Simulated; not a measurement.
# What other settings do to the phonons of ScC3 (built on the sites of a database entry of AlC3)

Wanted: the effect of changed and faulty phonon settings on ScC3 (built on the sites of a database entry of AlC3).

Method: DFT LDA, scalar-relativistic, plane waves, norm-conserving pseudopotentials.

The structure was built from a prototype and need not be the compound's stable phase.

## Step 1: The starting structure

It takes space group Pm-3m (No. 221, cubic). Conventional cell: a = 3.254 Å, b = 3.254 Å, c = 3.254 Å, α = 90.00°, β = 90.00°, γ = 90.00°. Nearest to Sc lie 12 C at 2.30 Å. C has 8 C at 2.30 Å and 4 Sc at 2.30 Å nearest. Farther neighbours are not listed.

## Step 2: Linear response at the zone centre

The cell comes from relaxations at this level that are not shown. The zone centre comes first: it holds the modes that light can see, as far as symmetry allows. No field response is asked, since the mesh shows no gap.

input.yaml

```yaml
crystal:
  lattice:
    - [3.2537740111, 0.0, 0.0]
    - [0.0, 3.2537740111, 0.0]
    - [0.0, 0.0, 3.2537740111]
  atoms:
    - { symbol: Sc, position: [0.0, 0.0, 0.0] }
    - { symbol: C, position: [0.0, 0.5, 0.5] }
    - { symbol: C, position: [0.5, 0.0, 0.5] }
    - { symbol: C, position: [0.5, 0.5, 0.0] }
kpoints:
  mp_grid: { grid: [16, 16, 16] }
hamiltonian:
  xc: lda
  pseudopotentials: { kind: nc }
scf:
  occupations: { method: methfessel_paxton, width: 0.2 }
output:
  eigenvalues: true
phonons:
  method: dfpt
```

Launch:

```bash
$ dft run input.yaml --threads 8 --pin off --max-ram 14336MiB --backend cpu --events-out ev --progress --plain --runs-dir out
```

The log of the run:

```text
zone centre: on kpoints.mp_grid the ground state, and the responses unless they are solved on pairs of k-points, stand on 729 of the mesh's 4096 k-points, reduced under 8 symmetry operations, with k and −k counted as one. Each operation leaves every solved displacement unchanged or reverses it
Engine: dft, aarch64-unknown-linux-gnu
Pseudopotentials: kind: nc
Pseudopotential: Sc, nc, valence charge 11, recommended cutoff 1061.244064 eV (normal), Sc.nc.paw (PseudoDojo's, or run here from an input of PseudoDojo's: the run reads no file of this project's for it)
Pseudopotential: C, nc, valence charge 4, recommended cutoff 1115.666836 eV (normal), C.nc.paw (PseudoDojo's, or run here from an input of PseudoDojo's: the run reads no file of this project's for it)
Functional definition: SPW92
  exchange = slater_x
  correlation = pw_c
Crystal: 4 atoms, lattice volume = 34.448 Å³
Basis set: ecut = 1115.666836 eV, 2945 PW (Γ), exchange–correlation on 72×72×72 points (8 copies of the dense FFT grid, shifted against one another)
Bands: 16, of which v1, the nominal top of the filled ones, is band 12 counted from 1 (11 counted from 0)
Symmetry: 48 space group operations
k-points: 729 of 4096 (irreducible under 8 space group operations)
Non-local potential: Sc, projectors of the file, l = 0: 2, l = 1: 2, l = 2: 2
Non-local potential: C, projectors of the file, l = 0: 2, l = 1: 2
Initial density: superposition of atomic densities (chi_scale 0.1, normalization cell, long waves kept (reshape's long-wave potential 0.00 eV rms))
Initial wavefunctions: pseudopotential atomic-orbital guess
Functional: x = slater, c = lda
SCF iter   1: F=—  HF=-1801.711843 eV  |F-HF|=—  |Δ(HF+E_count)|=         —  Δρ=6.88e-2  dr2=2.15e0  ethr=3.10e-3  ⟨swp⟩=5.0  Hψ=55211  notcnv=0
preconditioner: auto → none  [metal: Δε(μ)=0.010 eV  Ē_g=14.752 eV  σ=0.200 eV  W_gap=0.04  n_scr=6 (ndim 8)  ℏωp=29.0 eV  f_vac=0.000  D(μ)=1.56/eV (n_scr^D=18)  sad-step TF]
SCF iter   2: F=—  HF=-1801.230557 eV  |F-HF|=—  |Δ(HF+E_count)|=   4.81e-1  S|Δr|=    0.00e0  Δρ=3.23e-2  dr2=4.51e-1  ethr=3.10e-3  ⟨swp⟩=2.4  Hψ=21234  notcnv=0  defer=131
SCF iter   3: F=—  HF=-1801.078878 eV  |F-HF|=—  |Δ(HF+E_count)|=   1.52e-1  S|Δr|=    0.00e0  Δρ=1.03e-2  dr2=4.84e-2  ethr=1.96e-3  ⟨swp⟩=2.0  Hψ=19930  notcnv=0  defer=131
SCF iter   4: F=—  HF=-1801.065471 eV  |F-HF|=—  |Δ(HF+E_count)|=   1.34e-2  S|Δr|=    0.00e0  Δρ=2.46e-3  dr2=5.75e-4  ethr=2.11e-4  ⟨swp⟩=2.1  Hψ=21342  notcnv=0  defer=122
SCF iter   5: F=—  HF=-1801.065464 eV  |F-HF|=—  |Δ(HF+E_count)|=   7.15e-6  S|Δr|=    0.00e0  Δρ=6.49e-4  dr2=1.34e-4  ethr=2.50e-6  ⟨swp⟩=2.0  Hψ=19676  notcnv=0  defer=122
SCF iter   6: F=—  HF=-1801.065423 eV  |F-HF|=—  |Δ(HF+E_count)|=   4.15e-5  S|Δr|=    0.00e0  Δρ=1.96e-4  dr2=1.28e-5  ethr=5.83e-7  ⟨swp⟩=2.2  Hψ=15449  notcnv=0  defer=122
SCF iter   7: F=—  HF=-1801.065419 eV  |F-HF|=—  |Δ(HF+E_count)|=   3.17e-6  S|Δr|=    0.00e0  Δρ=2.68e-5  dr2=2.65e-7  ethr=5.58e-8  ⟨swp⟩=2.9  Hψ=20976  notcnv=0  defer=128
SCF iter   8: F=—  HF=-1801.065420 eV  |F-HF|=—  |Δ(HF+E_count)|=   2.82e-7  S|Δr|=    0.00e0  Δρ=4.15e-6  dr2=7.24e-9  ethr=1.15e-9  ⟨swp⟩=2.1  Hψ=19868  notcnv=0  defer=128
SCF iter   9: F=-1801.065420 eV  HF=-1801.065420 eV  |F-HF|=5.00e-12  |Δ(HF+E_count)|=   1.97e-9  S|Δr|=    0.00e0  Δρ=2.87e-7  dr2=8.06e-12  ethr=1.00e-12  ⟨swp⟩=8.3  Hψ=79100  notcnv=0
the search or the solves at the SCF's close seem to have found levels that the self-consistency loop had missed (the run counts 14). By its estimate they hold under 1e-12 electrons; where the run keeps them, the occupations were computed again with them
SCF 1 converged in 9 iterations: F = -1801.065420 eV  dr2 = 8.06e-12
DFPT response loops at Γ: preconditioner auto → Kerker (q_TF=auto, 2.551 Å⁻¹) (partly filled bands, converged f_vac=0.000); β = 1.00, the filter's whole step (`scf.mixing.beta` (0.50) is not read by the response loops under this deck's `scf.mixing.preconditioner`; to damp them name `kerker` or `kerker_dos`, under which they read `scf.mixing.beta`, and type it under 1.00, their step now; both keys bind the ground state too); Broyden in place of MSR1
SCF converged after 9 iterations
Stability not checked: this state was not tested for a lower state beside it, because cold or Methfessel-Paxton smearing, or corrected tetrahedra, fill the levels in a way that the test cannot read (fill_not_monotonic; see scf.lower_state_search)
Free energy (F): -1801.065420 eV
Harris-Foulkes:  -1801.065420 eV  (|F-HF|=5.00e-12)
Internal energy: -1801.062551 eV  (E = F + TS)
E sigma→0 (E₀):  -1801.064702 eV
Entropy (-TS):   -0.002869 eV (-0.717 meV/atom)
Fermi energy:    13.060787 eV
--- Per-component energies (eV) ---
  E_band       = -45.933025
  E_kinetic    = 786.981779
  E_local      = -983.133437  (includes V_loc(G=0)·N_el)
  E_nonlocal   = 56.218487
  E_hartree    = 250.904913
  E_xc         = -386.975332
  E_vxc        = -407.809668  (∫ρ·V_xc dr)
  E_ewald      = -1525.058961
  E_smearing   = -0.002869  (= −TS)
  E_closure    = -0.000000  (closes the sum)
  Σ components = -1801.065420   (vs F -1801.065420, Δ=0.00e0)
--- Band table (eV; the first three rows and the last of 729) ---
  k-point 0: bands = [... 8 lower, 8.7230, 8.7230, 14.2971, 14.2971, 14.2971, 16.4553, 16.4553, 16.4553]
  k-point 1: bands = [... 8 lower, 8.7241, 8.9446, 14.0065, 14.0828, 14.0828, 16.4656, 16.7463, 16.7463]
  k-point 2: bands = [... 8 lower, 8.7253, 9.4707, 13.3513, 13.6540, 13.6540, 16.4952, 17.2245, 17.3592]
  k-point 728: bands = [... 8 lower, 8.3190, 8.3190, 8.3190, 17.8976, 17.8976, 17.8976, 17.9611, 17.9611]
--- Phonons (Γ-DFPT): 3 representative perturbations + reference, on 729 of 4096 k-points (Σ response iterations 10) ---
  k mesh reduced under 8 symmetry operations, with k and −k counted as one. Each operation leaves every solved displacement unchanged or reverses it
  ASR residual: 6.640e-4 → 0.000e0 eV/Å²; symmetrization residual: 3.390e-6 eV/Å²
  ASR residual per site (eV/Å²): 6.64e-4 8.81e-5 8.81e-5 8.81e-5
  Γ frequencies (cm⁻¹): -562.13 -562.13 -562.13 0.00 0.00 0.00 393.49 393.49 393.49 512.41 512.41 512.41
  non-analytic LO–TO correction: not included (Born effective charges unavailable; polar crystals: no LO–TO splitting at Γ)
```

Run time: 50 s. Hardware: 8 threads of Arm Neoverse V2, shared host; peak memory 3.9 GiB; 6.3 min of CPU time.

This step gave:

| Item | Value |
| --- | --- |
| volume per atom | 8.612 Å³ |
| gap on the k-mesh | 0 eV |
| sum-rule residual before enforcement | 6.64e-4 eV/Å² |
| point group | m-3m |
| highest optical mode at the zone centre (no LO-TO term) | 512.4 cm⁻¹ |
| lowest optical zone-centre mode | -562.1 cm⁻¹ |

Patterns of degenerate modes are one choice out of their space. The modes at Γ (shares of kinetic energy by element, %) (negative means imaginary):

```tsv
mode	frequency (cm⁻¹)	symmetry	Sc %	C %
1	-562.1	T1u	5	95
2	-562.1	T1u	5	95
3	-562.1	T1u	5	95
4	0.0	acoustic	56	44
5	0.0	acoustic	56	44
6	0.0	acoustic	56	44
7	393.5	T2u	0	100
8	393.5	T2u	0	100
9	393.5	T2u	0	100
10	512.4	T1u	40	60
11	512.4	T1u	40	60
12	512.4	T1u	40	60
```

Displacements in mode 2 (-562.1 cm⁻¹), the largest set to 1:
```
Sc1  0.00  0.01 -0.12
C2   0.00  0.02 -0.27
C3   0.00 -0.07 -0.27
C4   0.00  0.02  1.00
```

Displacements in mode 9 (393.5 cm⁻¹), the largest set to 1:
```
Sc1  0.00  0.00  0.00
C2   0.00 -0.09  1.00
C3   0.00  0.00 -1.00
C4   0.00  0.09  0.00
```

Before it was imposed, the acoustic sum rule was missed by 6.6e-4 eV/Å². Small misses are needed for a sound result but don't prove that mesh and cutoff are converged. The lowest optical mode is imaginary, 562.1i cm⁻¹, so the energy falls along it.

## Step 3: The dispersion

Stability and thermal properties need the whole zone. Linear response on a 4×4×4 q mesh gives force constants as far as a supercell of that size would.

Edit input.yaml of step 2 so:

```diff
@@ -21 +21,8 @@
   method: dfpt
+  qmesh: [4, 4, 4]
+  temperatures: { t_max: 1000, t_step: 50 }
+  qpath:
+    path:
+      - [[0.0, 0.0, 0.0], [0.0, 0.5, 0.0], [0.5, 0.5, 0.0], [0.0, 0.0, 0.0], [0.5, 0.5, 0.5], [0.0, 0.5, 0.0]]
+      - [[0.5, 0.5, 0.5], [0.5, 0.5, 0.0]]
+    npoints: 10
```

The log of the run:

```text
[...]
Crystal: 4 atoms, lattice volume = 34.448 Å³
Basis set: ecut = 1115.666836 eV, 2945 PW (Γ), exchange–correlation on 72×72×72 points (8 copies of the dense FFT grid, shifted against one another)
Bands: 16, of which v1, the nominal top of the filled ones, is band 12 counted from 1 (11 counted from 0)
Symmetry: 48 space group operations
k-points: 165 of 4096
[...]
SCF iter   1: F=—  HF=-1801.711906 eV  |F-HF|=—  |Δ(HF+E_count)|=         —  Δρ=6.87e-2  dr2=2.15e0  ethr=3.10e-3  ⟨swp⟩=5.0  Hψ=12468  notcnv=0
[...]
SCF iter   9: F=-1801.065420 eV  HF=-1801.065420 eV  |F-HF|=5.91e-12  |Δ(HF+E_count)|=   1.84e-9  S|Δr|=    0.00e0  Δρ=2.85e-7  dr2=9.08e-12  ethr=1.00e-12  ⟨swp⟩=8.4  Hψ=18002  notcnv=0
[...]
SCF 1 converged in 9 iterations: F = -1801.065420 eV  dr2 = 9.08e-12
phonons: the bands overlap, so this run is a metal and interpolates without the dipole-dipole term. If the crystal is really an insulator or semiconductor, its LO-TO splitting is missing
NSCF: frozen V_eff on 165 k-points
[...]
DFPT response loops at q = (0, 0, 0) (fractional): preconditioner auto → Kerker (q_TF=auto, 2.551 Å⁻¹) (partly filled bands, converged f_vac=0.000); β = 1.00, the filter's whole step (`scf.mixing.beta` (0.50) is not read by the response loops under this deck's `scf.mixing.preconditioner`; to damp them name `kerker` or `kerker_dos`, under which they read `scf.mixing.beta`, and type it under 1.00, their step now; both keys bind the ground state too); Broyden in place of MSR1
[...]
phonons.qmesh, q = [0.0000, 0.2500, 0.2500]: its response loops end by a threshold and not by the error estimate of phonons.response_accuracy: the memory limit or budget leaves too little room for the wider subspace that this takes beside the solves, or none could be made (phonons.method)
[...]
phonons.qmesh, q = [0.2500, 0.2500, 0.2500]: its response loops start from zero, take more passes and end by a threshold: the memory limit or budget leaves too little room for the subspace of the ground state's own states beside the solves, or none could be made (phonons.method)
[...]
SCF converged after 9 iterations
[...]
Free energy (F): -1801.065420 eV
[...]
Internal energy: -1801.062551 eV  (E = F + TS)
E sigma→0 (E₀):  -1801.064702 eV
Entropy (-TS):   -0.002869 eV (-0.717 meV/atom)
Fermi energy:    13.060786 eV
[...]
--- Band table (eV; the first three rows and the last of 165) ---
  k-point 0: bands = [... 8 lower, 8.7230, 8.7230, 14.2971, 14.2971, 14.2971, 16.4553, 16.4553, 16.4553]
  k-point 1: bands = [... 8 lower, 8.7241, 8.9446, 14.0065, 14.0828, 14.0828, 16.4656, 16.7463, 16.7463]
  k-point 2: bands = [... 8 lower, 8.7253, 9.4707, 13.3513, 13.6540, 13.6540, 16.4952, 17.2245, 17.3592]
  k-point 164: bands = [... 8 lower, 8.3190, 8.3190, 8.3190, 17.8976, 17.8976, 17.8976, 17.9611, 17.9611]
--- Phonons (Γ-DFPT): 3 representative perturbations + reference (Σ response iterations 9) ---
  ASR residual: 6.327e-4 → 0.000e0 eV/Å²; symmetrization residual: 5.615e-7 eV/Å²
  ASR residual per site (eV/Å²): 6.33e-4 9.52e-5 9.52e-5 9.52e-5
[...]
--- Phonons (arbitrary-q DFPT): 10 irreducible q on the 4×4×4 mesh ---
  q = [0.0000, 0.0000, 0.0000] (star 1, of the zone-centre solve; hermiticity 7.49e-8, symmetrization 5.55e-15): -562.13 -562.13 -562.13 -0.00 0.00 0.00 393.49 393.49 393.49 512.41 512.41 512.41
  q = [0.0000, 0.0000, 0.2500] (star 6, 7 solved perturbations in 7920 linear systems a pass and spin channel, the states on 1296 of 4096 k-point pairs; hermiticity 5.91e-8, symmetrization 6.57e-14, the responses' own estimated error 2.1e-5 eV/Å²): -555.49 -555.49 -407.35 101.77 101.77 197.18 360.85 360.85 381.91 476.92 489.13 489.13
[...]
q = [0.0000, 0.2500, -0.5000] (star 12, 12 solved perturbations on 1296 of 4096 k-point pairs; hermiticity 1.28e-7, symmetrization 6.47e-8, the responses' own estimated error 3.6e-5 eV/Å²): -507.89 -416.93 -341.65 35.01 174.26 213.55 353.26 367.78 415.89 439.51 455.62 512.93
[...]
sum rule: each row above includes the acoustic sum rule's correction from the zone centre's row sums; it moved no ω² by more than (1.96 cm⁻¹)²
  mesh force constants: q→R imaginary residual 2.82e-18; ASR residual 6.327e-4 → 0.000e0 eV/Å²; symmetrization residual 1.066e-14 eV/Å²
  interpolated dispersion: 62 rows × 12 modes
  density of states and harmonic sums: on the 20×20×20 q-mesh, interpolated from the force constants of a 4×4×4 supercell (no non-analytic term)
  largest difference from the sums on the solved wave vectors: F 8.09e-4 eV, S 1.38e-6 and C_V 2.46e-6 eV/K
  zero-point energy: 0.179615 eV/cell   skipped modes (ω ≤ 0): 1165, of them read as no rigid motion or as one in doubt: 1162 (4.041e0 modes/cell left out, lowest -759.86 cm⁻¹)   left out of the sums: 3.37e-1 of the cell's modes: C_V's classical limit lies that fraction below 3 k_B per atom; for a crystal, a wire or a layer, F and S can be off by more, and a phonons.interpolated_qmesh denser along its periods is the remedy for the sampling
```

Run time: 25 min. Hardware: 8 threads; peak memory 12 GiB.

Numbers from this step:

| Item | Value |
| --- | --- |
| sum-rule residual before enforcement | 6.33e-4 eV/Å² |
| lowest frequency on the path | -759.9 cm⁻¹ |
| highest frequency on the path or at a solved wavevector | 525.6 cm⁻¹ |
| lowest mode on the q mesh (acoustic modes at Γ apart) | -759.9 cm⁻¹ |

Frequencies (cm⁻¹) solved at each irreducible wavevector; negative means imaginary. Frequencies by wavevector, by row:

```tsv
q in reciprocal lattice units	star	mode 1	mode 2	mode 3	mode 4	mode 10	mode 11	mode 12
0 0 0	1	-562.1	-562.1	-562.1	0	512.4	512.4	512.4
0 0 0.25	6	-555.5	-555.5	-407.4	101.8	476.9	489.1	489.1
0 0 -0.5	3	-551.3	-551.3	-336.3	128.1	457.2	470.7	470.7
0 0.25 0.25	12	-512.6	-480.4	-398.1	126.6	416.8	451.2	514
0 0.25 -0.5	12	-507.9	-416.9	-341.6	35	439.5	455.6	512.9
0 -0.5 -0.5	3	-453.9	-358.2	-345.7	-277	513	518.8	518.8
0.25 0.25 0.25	8	-621.7	-384.2	-384.2	-144.8	453.1	509.4	509.4
0.25 0.25 -0.5	12	-578.1	-365.4	-341	-254.7	453.9	481.6	508.1
0.25 -0.5 -0.5	6	-559.8	-373.7	-326.3	-299.2	500.6	500.6	506.5
-0.5 -0.5 -0.5	1	-759.9	-375.4	-375.4	-375.4	504.9	504.9	504.9
```

Symmetry leaves 10 wavevectors to solve. The lowest mode among them, the acoustic zeros apart, lies at q = (-0.5, -0.5, -0.5) and is imaginary, 759.9i cm⁻¹, so the energy falls along it.

[end of part 1 of 2]

[Logs are printed without paths, hosts, clocks, repeated set-up lines and the standing remarks that a program may print on its own settings, such as how far it seeks lower states.]

[Hosts, paths, dates, database ids (printed as entryN), source tags and the programs' standing remarks are cut or masked in the printed files.]
